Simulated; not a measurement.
# The perfect Pd wire of staggered 4-rings, part 2 of 4

Aim: is the Pd wire of staggered 4-rings a metal or a semiconductor?

DFT PBE, plane waves, PAW; relaxation of a wire's period (the session's first sound run).

So far. Step 2 (The relaxed wire): The cell's length comes to 4.541 Å with an absolute moment of 3.61 μB a cell.

## Step 3: The wire at its relaxed period

This step: DFT PBE, plane waves, PAW; channels and complex bands of a perfect wire.

At the relaxed period the Bloch states of the perfect wire are found at each energy: those that move forward count the open channels, and those that decay describe how a disturbance dies away inside the wire itself. An energy step of 0.035 eV is under the 0.039 eV that the program asks for its thermal average at 300 K.

input.yaml

```yaml
crystal:
  lattice:
    - [10.661, 0.0, 0.0]
    - [0.0, 10.661, 0.0]
    - [0.0, 0.0, 4.5412615767]
  atoms:
    - { symbol: Pd, position: [0.325060822, 0.50000938, 0.0], spin: 0.38 }
    - { symbol: Pd, position: [0.50000938, 0.674957938, 0.0], spin: 0.38 }
    - { symbol: Pd, position: [0.50000938, 0.325060822, 0.0], spin: 0.38 }
    - { symbol: Pd, position: [0.674957938, 0.50000938, 0.0], spin: 0.38 }
    - { symbol: Pd, position: [0.37621293, 0.62380583, 0.5], spin: 0.38 }
    - { symbol: Pd, position: [0.37621293, 0.37621293, 0.5], spin: 0.38 }
    - { symbol: Pd, position: [0.62380583, 0.62380583, 0.5], spin: 0.38 }
    - { symbol: Pd, position: [0.62380583, 0.37621293, 0.5], spin: 0.38 }
magnetization:
  spin_polarized: true
kpoints:
  mp_grid: { grid: [1, 1, 18] }
  band_path: { path: ["Γ", Z], npoints: 50 }
scf:
  occupations: { method: fermi_dirac, width: 0.05 }
hamiltonian:
  xc: pbe
output:
  transmission:
    e_range: [-2, 2]
    de: 0.035
    kmesh: [1, 1]
    reduced_basis: true
    leads: [[0, 0]]
  dos: { e_range: [-5, 4] }
  write_potential: true
  write_density: true
  volumetric_format: npy
  elf: true
```

On the command line:

```console
> dft run input.yaml --threads 8 --pin off --max-ram 16384MiB --backend cpu --events-out ev --progress --plain --runs-dir out
```

Numbers of over 12 decimals in the logs are rounded to 6 here.

Output:

```text
[...]
Crystal: 8 atoms, lattice volume = 516.146 Å³
Basis set: ecut = 420 eV, 10107 PW (Γ)
Bands: 89, of which v1, the nominal top of the filled ones, is band 72 counted from 1 (71 counted from 0)
Symmetry: 16 space group operations
[...]
k-points: 10 of 18
[...]
Starting moments: Σ|m| = 3.04 μB on 8 of 8 sites
[...]
SCF iter   1: F=—  HF=-55780.578359 eV  |F-HF|=—  |Δ(HF+E_count)|=         —  Δρ=3.84e-2 (↑3.84e-2 ↓3.77e-2)  dr2=3.47e1  dr2_m=7.61e-2  M=3.038 μB ∫|m|=3.054 μB  β_m=0.30  ethr=3.10e-3  ⟨swp⟩=6.7  Hψ=7299  notcnv=0  defer=28
[...]
SCF iter   2: F=—  HF=-55775.250828 eV  |F-HF|=—  |Δ(HF+E_count)|=    5.33e0  Δρ=2.05e-2 (↑1.79e-2 ↓2.05e-2)  dr2=1.04e1  dr2_m=5.51e-2  M=3.232 μB ∫|m|=3.268 μB  β_m=1.00  ethr=3.10e-3  ⟨swp⟩=2.4  Hψ=3333  notcnv=0  defer=100
spin-set hold released at iteration 2 (site moments show no strong build): the magnetisation degrees of freedom join the quasi-Newton model from the next iteration; the mixer history was kept
SCF iter   3: F=—  HF=-55773.665657 eV  |F-HF|=—  |Δ(HF+E_count)|=    1.59e0  Δρ=8.20e-3 (↑6.50e-3 ↓8.20e-3)  dr2=1.54e0  dr2_m=1.04e-2  M=3.498 μB ∫|m|=3.568 μB  β_m=0.30  ethr=3.10e-3  ⟨swp⟩=2.2  Hψ=3055  notcnv=0  defer=118
[...]
SCF iter  14: F=-55773.610694 eV  HF=-55773.610694 eV  |F-HF|=2.83e-8  |Δ(HF+E_count)|=   7.29e-9  Δρ=1.39e-6 (↑1.39e-6 ↓1.22e-6)  dr2=3.72e-8  dr2_m=7.95e-10  M=3.501 μB ∫|m|=3.606 μB  ethr=6.94e-11  ⟨swp⟩=2.1  Hψ=4738  notcnv=0
SCF 1 converged in 14 iterations: F = -55773.610694 eV  dr2 = 3.72e-8
[...]
transmission: 12 of 72 steps passed
transmission: 18 of 72 steps passed
[...]
transmission: 72 of 72 steps passed
WARN: The output density's exchange-correlation potential varies sharply where the density is thin. Do not read a vacuum level from v_tot or v_xc, or from such a field of the output density. On a cell that repeats whose density bears no net charge and no dipole along the vacuum's axis use v_es (v_loc + v_h of the components); under efield.dipole_correction with no amplitude use v_es + v_field, which holds any externa [...]
NSCF: frozen V_eff on 51 k-points
SCF converged after 14 iterations
Magnetization: 3.5012 μB (73.7506 up, 70.2494 down)
Absolute magnetization: 3.6064 μB (∫|ρ↑−ρ↓|, with the PAW one-centre terms)
[...]
Per-site moments (μB) at R_I (Å): [(0.381438, 1.088046), (0.381438, 1.088046), (0.381438, 1.088046), (0.381438, 1.088046), (0.383358, 1.088830), (0.383358, 1.088830), (0.383358, 1.088830), (0.383358, 1.088830)]
Free energy (F): -55773.610694 eV
[...]
Internal energy: -55773.478941 eV  (E = F + TS)
E sigma→0 (E₀):  -55773.544818 eV
Entropy (-TS):   -0.131753 eV (-16.469 meV/atom)
Fermi energy:    0.886005 eV
[...]
--- Band table (eV; the first three rows and the last of 20) ---
  k-point 0 ↑: bands = [... 68 lower, 0.1433, 0.1623, 0.1623, 0.5382, 0.5382, 0.6096, 1.2988, 2.3152, ... 13 higher]
  k-point 1 ↑: bands = [... 68 lower, 0.1361, 0.2128, 0.2128, 0.5692, 0.5692, 0.6049, 1.2663, 2.3306, ... 13 higher]
  k-point 2 ↑: bands = [... 68 lower, 0.1378, 0.3115, 0.3115, 0.5912, 0.6465, 0.6465, 1.1717, 2.3792, ... 13 higher]
  k-point 9 ↓: bands = [... 68 lower, 0.9539, 0.9539, 0.9564, 0.9564, 1.1094, 1.1173, 2.2216, 2.2216, ... 13 higher]
--- Transmission ---
  basis      : 997 plane waves across, 6 finite elements along
  points     : 1, standing for a mesh of 1 x 1
  filling    : by the input's occupations and mesh, since the crystals that have channels conduct as metals do. If one of these is a semiconductor, that mesh has misplaced its level
  energies   : 115 from -2.000000 to 1.990000 eV about the Fermi level, 0.035000 eV apart; the leads are filled to 0.000000 eV, and channels, transmission and decay are at -0.005000 eV
  crystal 0  : Pd8, at the sites [0, 0], period 4.5413 Å: whole cells are its period
    offset         : up to 0.0000 Å between an atom of the period and one for which it stands
    filled         : 2.6 meV under the level at which it is neutral
    channels       : 4.000000e0 up, 1.100000e1 down
    conductance    : 4.9435e14 S/m² at 300 K; may be off by some 0.1 % by where its bands' edges are placed, 0.2 % from the distance to neutral
```

It took 4.6 min on 8 threads of Intel Xeon Platinum 8375C at 2.90GHz (Ice Lake), shared host; peak memory 3.9 GiB.

In the SCF lines HF is the Harris–Foulkes energy and dr2 the Hartree energy of the density residual, in eV; the loop may stop once dr2 is under the threshold and the program's other checks hold. Hψ counts applications of the Hamiltonian.

This step gave:

```
channels at the energy nearest the Fermi level, spin up   : 4
channels at the energy nearest the Fermi level, spin down : 11
conductance of the lead as this run defines it            : 7.252 G₀
band gap                                                  : 0 eV
```

The open channels of the lead by energy, zero at the Fermi level:

```
energy (eV)  spin up  spin down
     -2.000        4          6
     -1.895        4          6
     -1.790        3          4
     -1.685        1          4
     -1.615        1          4
     -1.510        3          5
     -1.405       11          1
     -1.300       11          1
     -1.195        9          3
     -1.090        7         11
     -0.985        3         11
     -0.915        3          7
     -0.810        3          3
     -0.705        7          4
     -0.600        7          4
     -0.495        9          7
     -0.390        9          5
     -0.285       11          7
     -0.215        6          7
     -0.110        4          9
     -0.005        4         11
      0.100        4         11
      0.205        4          6
      0.310        4          4
      0.415        3          4
      0.485        3          4
      0.590        3          4
      0.695        3          3
      0.800        3          3
      0.905        3          3
      1.010        3          3
      1.115        3          3
      1.185        3          3
      1.290        3          3
      1.395        3          3
      1.500        4          3
      1.605        5          3
      1.710        5          4
      1.815        5          5
      1.885        5          5
```

Spin up; the slowest values at each energy, most degenerate partners merged, listed up to 1.5 1/Å. Im kz of the slowest decaying states against energy, zero at the Fermi level:

| energy (eV) | decay 1 (Å⁻¹) | decay 2 (Å⁻¹) | decay 3 (Å⁻¹) | decay 4 (Å⁻¹) |
| --- | --- | --- | --- | --- |
| -2.000 | 0.0892 | 0.166 | 0.167 | 0.214 |
| -1.790 | 0.0517 | 0.0839 | 0.133 | 0.135 |
| -1.615 | 0.0665 | 0.0728 | 0.0751 | 0.119 |
| -1.405 | 0.186 | 0.240 | 0.394 | 0.401 |
| -1.195 | 0.0380 | 0.0396 | 0.110 | 0.184 |
| -0.985 | 0.0916 | 0.116 | 0.152 | 0.153 |
| -0.810 | 0.0709 | 0.0798 | 0.149 | 0.196 |
| -0.600 | 0.0716 | 0.154 | 0.268 | 0.439 |
| -0.390 | 0.0834 | 0.341 | 0.484 | 0.570 |
| -0.215 | 0.144 | 0.274 | 0.382 | 0.493 |
| -0.005 | 0.205 | 0.213 | 0.322 | 0.419 |
| 0.205 | 0.355 | 0.368 | 0.400 | 0.446 |
| 0.415 | 0.0230 | 0.467 | 0.469 | 0.545 |
| 0.590 | 0.176 | 0.481 | 0.516 | 0.531 |
| 0.800 | 0.254 | 0.493 | 0.529 | 0.543 |
| 1.010 | 0.309 | 0.502 | 0.525 | 0.549 |
| 1.185 | 0.345 | 0.376 | 0.508 | 0.518 |
| 1.395 | 0.117 | 0.287 | 0.368 | 0.381 |
| 1.605 | 0.290 | 0.412 | 0.692 | 0.755 |
| 1.815 | 0.199 | 0.438 | 0.717 | 0.749 |

Spin down; the slowest values at each energy, most degenerate partners merged, listed up to 1.5 1/Å. Table of Im kz of the slowest decaying states by energy, zero at the Fermi level:

```csv
energy (eV),decay 1 (Å⁻¹),decay 2 (Å⁻¹),decay 3 (Å⁻¹),decay 4 (Å⁻¹)
-2.000,0.149,0.203,0.204,0.242
-1.790,0.121,0.196,0.197,0.256
-1.615,0.153,0.177,0.180,0.181
-1.405,0.0689,0.126,0.142,0.142
-1.195,0.0138,0.0538,0.167,0.241
-0.985,0.103,0.168,0.211,0.595
-0.810,0.0701,0.0919,0.121,0.162
-0.600,0.0747,0.122,0.184,0.273
-0.390,0.0772,0.150,0.180,0.264
-0.215,0.115,0.161,0.326,0.523
-0.005,0.377,0.552,0.615,0.623
0.205,0.116,0.164,0.413,0.562
0.415,0.230,0.241,0.326,0.440
0.590,0.353,0.370,0.404,0.458
0.800,0.136,0.474,0.476,0.542
1.010,0.229,0.486,0.522,0.531
1.185,0.281,0.494,0.516,0.538
1.395,0.328,0.437,0.447,0.506
1.605,0.129,0.340,0.341,0.367
1.815,0.259,0.399,0.670,0.748
```

Spin density in the ca plane at fractional y = 0.376, with atoms of Pd within 0.2 Å of it.

Ten even steps from '0' (0.00 e/Å³) to '9' (0.27 e/Å³), each cell a mean:
```
00000000000000
00000000000000
00000000000000
00000000000000
00000000000000
00000000000000
00000012100000
00000157310000
00001688840000
00001489620000
41000034200002
61000000000003
62000001000014
10000158310001
00001699840000
00001478520000
00000135200000
00000011000000
00000000000000
00000000000000
00000000000000
00000000000000
00000000000000
00000000000000
```
Columns run along c (4.5 Å), rows up along a (10.7 Å). Atoms in or near the plane, at fractional coordinates: Pd at (0.50, 0.38), Pd at (0.50, 0.62).

ELF in the ca plane at fractional y = 0.376, with atoms of Pd within 0.2 Å of it. It is the smooth field of the valence electrons, not physical close to the nuclei.

Ten even steps from '0' (0.00) to '9' (0.53), each cell a mean:
```
00000000000000
00000000000000
00000000000000
00000000000000
11111111111111
12222222222221
22333345433322
33334799964333
33436976984343
44335987984344
76433578753357
99733344433489
98633455433479
65434799964345
44436976984344
33335998984333
33334678753333
22223333333222
11122111112211
11111111111111
00000000000000
00000000000000
00000000000000
00000000000000
```
Columns run along c (4.5 Å), rows up along a (10.7 Å). Atoms in or near the plane, at fractional coordinates: Pd at (0.50, 0.38), Pd at (0.50, 0.62).

Valence density in the ca plane at fractional y = 0.376, with atoms of Pd within 0.2 Å of it. It is the smooth field of the valence electrons, not physical close to the nuclei.

Ten steps, logarithmic in the rise over the least value, from '0' (0 e/Å³) to '9' (13 e/Å³), each cell a mean:
```
00000000000000
00000000000000
00000000000000
00000000000000
00000000000000
00000011100000
11111233321111
11123578742111
22224899973222
33224799863223
65323466542345
87522233222368
76422344322357
44323688753234
22224899973222
22124799863212
11112466532111
11001122111001
00000000000000
00000000000000
00000000000000
00000000000000
00000000000000
00000000000000
```
Columns run along c (4.5 Å), rows up along a (10.7 Å). Atoms in or near the plane, at fractional coordinates: Pd at (0.50, 0.38), Pd at (0.50, 0.62).

By hand: the program gives 4.9435 × 10^14 S/m² over the cell's cross-section of 113.66 Å² = 1.137 × 10^-18 m², so one cell conducts 5.619 × 10^-4 S. Divided by G0 = 2e²/h = 7.748 × 10^-5 S this is 7.25 G0, a resistance of 1.78 kΩ.

At the computed energy nearest the Fermi level there are 4 spin-up and 11 spin-down channels, and the thermal average gives 7.25 G₀.

## Step 4: Levels at the same atoms, level LDA, cutoff 420 eV

This step: DFT LDA, plane waves, PAW; bands of a perfect wire at the PBE geometry.

The atoms stay at the PBE geometry and the functional changes. At fixed atoms LDA and the gradient-corrected functionals usually give like bands; this run checks that. Against the first PBE run of this kind, the mesh along the wire has 14 points against 18.

input.yaml: that of step 3 with these lines changed.

```diff
@@ -17,3 +17,3 @@
 kpoints:
-  mp_grid: { grid: [1, 1, 18] }
+  mp_grid: { grid: [1, 1, 14] }
   band_path: { path: ["Γ", Z], npoints: 50 }
@@ -22,14 +22,2 @@
 hamiltonian:
-  xc: pbe
-output:
-  transmission:
-    e_range: [-2, 2]
-    de: 0.035
-    kmesh: [1, 1]
-    reduced_basis: true
-    leads: [[0, 0]]
-  dos: { e_range: [-5, 4] }
-  write_potential: true
-  write_density: true
-  volumetric_format: npy
-  elf: true
+  xc: lda
```

Output:

```text
[...]
Crystal: 8 atoms, lattice volume = 516.146 Å³
Basis set: ecut = 420 eV, 10107 PW (Γ)
Bands: 89, of which v1, the nominal top of the filled ones, is band 72 counted from 1 (71 counted from 0)
Symmetry: 16 space group operations
[...]
k-points: 8 of 14
[...]
Starting moments: Σ|m| = 3.04 μB on 8 of 8 sites
[...]
SCF iter   1: F=—  HF=-54753.747712 eV  |F-HF|=—  |Δ(HF+E_count)|=         —  Δρ=4.48e-2 (↑4.48e-2 ↓4.21e-2)  dr2=4.54e1  dr2_m=7.85e-2  M=2.821 μB ∫|m|=2.838 μB  β_m=0.30  ethr=3.10e-3  ⟨swp⟩=7.2  Hψ=6145  notcnv=0  defer=16
[...]
SCF iter  13: F=-54744.073239 eV  HF=-54744.073239 eV  |F-HF|=1.52e-8  |Δ(HF+E_count)|=   3.80e-9  Δρ=1.01e-6 (↑6.06e-7 ↓1.01e-6)  dr2=2.01e-8  dr2_m=4.13e-10  M=2.895 μB ∫|m|=2.954 μB  ethr=3.14e-11  ⟨swp⟩=4.0  Hψ=3301  notcnv=0
SCF 1 converged in 13 iterations: F = -54744.073239 eV  dr2 = 2.01e-8
[...]
SCF converged after 13 iterations
Magnetization: 2.8952 μB (73.4476 up, 70.5524 down)
Absolute magnetization: 2.9545 μB (∫|ρ↑−ρ↓|, with the PAW one-centre terms)
[...]
Per-site moments (μB) at R_I (Å): [(0.323047, 1.088046), (0.323047, 1.088046), (0.323047, 1.088046), (0.323047, 1.088046), (0.323499, 1.088830), (0.323499, 1.088830), (0.323499, 1.088830), (0.323499, 1.088830)]
Free energy (F): -54744.073239 eV
[...]
Internal energy: -54743.923857 eV  (E = F + TS)
E sigma→0 (E₀):  -54743.998548 eV
Entropy (-TS):   -0.149382 eV (-18.673 meV/atom)
Fermi energy:    0.469227 eV
[...]
--- Band table (eV; the first three rows and the last of 16) ---
  k-point 0 ↑: bands = [... 68 lower, -0.1918, -0.1493, -0.1493, 0.1888, 0.1888, 0.3189, 0.9543, 1.9595, ... 13 higher]
  k-point 1 ↑: bands = [... 68 lower, -0.1896, -0.0771, -0.0771, 0.2390, 0.2390, 0.3111, 0.9002, 1.9837, ... 13 higher]
  k-point 2 ↑: bands = [... 68 lower, -0.1841, 0.0500, 0.0500, 0.2882, 0.3531, 0.3531, 0.7459, 2.0636, ... 13 higher]
  k-point 7 ↓: bands = [... 68 lower, 0.5293, 0.5293, 0.5322, 0.5322, 0.6746, 0.6811, 1.7563, 1.7563, ... 13 higher]
```

It took 24 s on 8 threads; peak memory 3 GiB; 2.9 min of CPU time.

This step gave:

| Quantity | Value |
| --- | --- |
| energy at zero smearing | -54743.9985 eV |
| total moment | 2.895 μB |
| absolute moment | 2.954 μB |

Site moment by atom:

```csv
atom,site moment (μB)
Pd1,0.323
Pd2,0.323
Pd3,0.323
Pd4,0.323
Pd5,0.323
Pd6,0.323
Pd7,0.323
Pd8,0.323
```

Bands cross the Fermi level, as under PBE at the relaxed period, with an absolute moment of 2.95 μB a cell.

## Step 5: Another level of theory, level PBEsol, cutoff 420 eV

This step: DFT PBEsol, plane waves, PAW; bands of a perfect wire at the PBE geometry.

The atoms stay at the PBE geometry and the functional changes. At fixed atoms LDA and the gradient-corrected functionals usually give like bands; this run checks that. Against the first PBE run of this kind, the mesh along the wire has 14 points against 18.

input.yaml: that of step 4 with these lines changed.

```diff
@@ -22,2 +22,2 @@
 hamiltonian:
-  xc: lda
+  xc: pbesol
```

Output:

```text
[...]
Crystal: 8 atoms, lattice volume = 516.146 Å³
Basis set: ecut = 420 eV, 10107 PW (Γ)
Bands: 89, of which v1, the nominal top of the filled ones, is band 72 counted from 1 (71 counted from 0)
Symmetry: 16 space group operations
[...]
k-points: 8 of 14
[...]
Starting moments: Σ|m| = 3.04 μB on 8 of 8 sites
[...]
k-point 0 ↑: bands = [... 68 lower, 0.0507, 0.0703, 0.0703, 0.4288, 0.4288, 0.5253, 1.2038, 2.2156, ... 13 higher]
  k-point 1 ↑: bands = [... 68 lower, 0.0457, 0.1455, 0.1455, 0.4795, 0.4795, 0.5176, 1.1498, 2.2401, ... 13 higher]
  k-point 2 ↑: bands = [... 68 lower, 0.0512, 0.2743, 0.2743, 0.4949, 0.5942, 0.5942, 0.9959, 2.3212, ... 13 higher]
  k-point 7 ↓: bands = [... 68 lower, 0.8380, 0.8380, 0.8405, 0.8405, 0.9943, 1.0014, 2.0748, 2.0748, ... 13 higher]
[key lines of the parts left out:]
SCF converged after 14 iterations
Magnetization: 3.3810 μB (73.6905 up, 70.3095 down)
Free energy (F): -55241.920070 eV
Fermi energy:    0.767890 eV
```

It took 27 s on 8 threads; peak memory 3 GiB; 3.2 min of CPU time.

Bands cross the Fermi level, as under PBE at the relaxed period, with an absolute moment of 3.49 μB a cell.

## Step 6: Another level of theory, level r2SCAN, cutoff 500 eV

This step: DFT r2SCAN, plane waves, PAW; bands of a perfect wire at the PBE geometry.

The atoms stay at the PBE geometry and the functional changes. r2SCAN also reads the kinetic-energy density; it often gives larger moments and wider gaps than PBE, at a higher cost. Against the first PBE run of this kind, the cutoff is 500 eV against 420 and the mesh along the wire has 14 points against 18.

input.yaml: that of step 5 with these lines changed.

```diff
@@ -22,2 +22,2 @@
 hamiltonian:
-  xc: pbesol
+  xc: r2scan
```

Output:

```text
[...]
Crystal: 8 atoms, lattice volume = 516.146 Å³
Basis set: ecut = 500 eV, 13121 PW (Γ), exchange–correlation on 320×320×144 points (64 copies of the dense FFT grid, shifted against one another)
Bands: 89, of which v1, the nominal top of the filled ones, is band 72 counted from 1 (71 counted from 0)
Symmetry: 16 space group operations
[...]
k-points: 8 of 14
[...]
k-point 0 ↑: bands = [... 68 lower, -0.0738, -0.0375, -0.0375, 0.3397, 0.4215, 0.4215, 1.1630, 2.3571, ... 13 higher]
  k-point 1 ↑: bands = [... 68 lower, -0.0455, 0.0158, 0.0158, 0.3320, 0.4698, 0.4698, 1.1084, 2.3861, ... 13 higher]
  k-point 2 ↑: bands = [... 68 lower, -0.0504, 0.1558, 0.1558, 0.3094, 0.5848, 0.5848, 0.9523, 2.4799, ... 13 higher]
  k-point 7 ↓: bands = [... 68 lower, 1.0277, 1.0277, 1.0302, 1.0302, 1.2171, 1.2240, 2.4223, 2.4223, ... 13 higher]
[key lines of the parts left out:]
SCF converged after 17 iterations
Magnetization: 4.3313 μB (74.1657 up, 69.8343 down)
Free energy (F): -55875.775571 eV
Fermi energy:    0.959037 eV
```

Elapsed: 58 s, on 8 threads; peak memory 4.4 GiB.

Bands cross the Fermi level, as under PBE at the relaxed period, with an absolute moment of 4.58 μB a cell.

[end of part 2 of 4]

[Logs are printed without paths, hosts, clocks, repeated set-up lines and the standing remarks that a program may print on its own settings, such as how far it seeks lower states.]

[Hosts, paths, dates, database ids (printed as entryN), source tags and the programs' standing remarks are cut or masked in the printed files.]
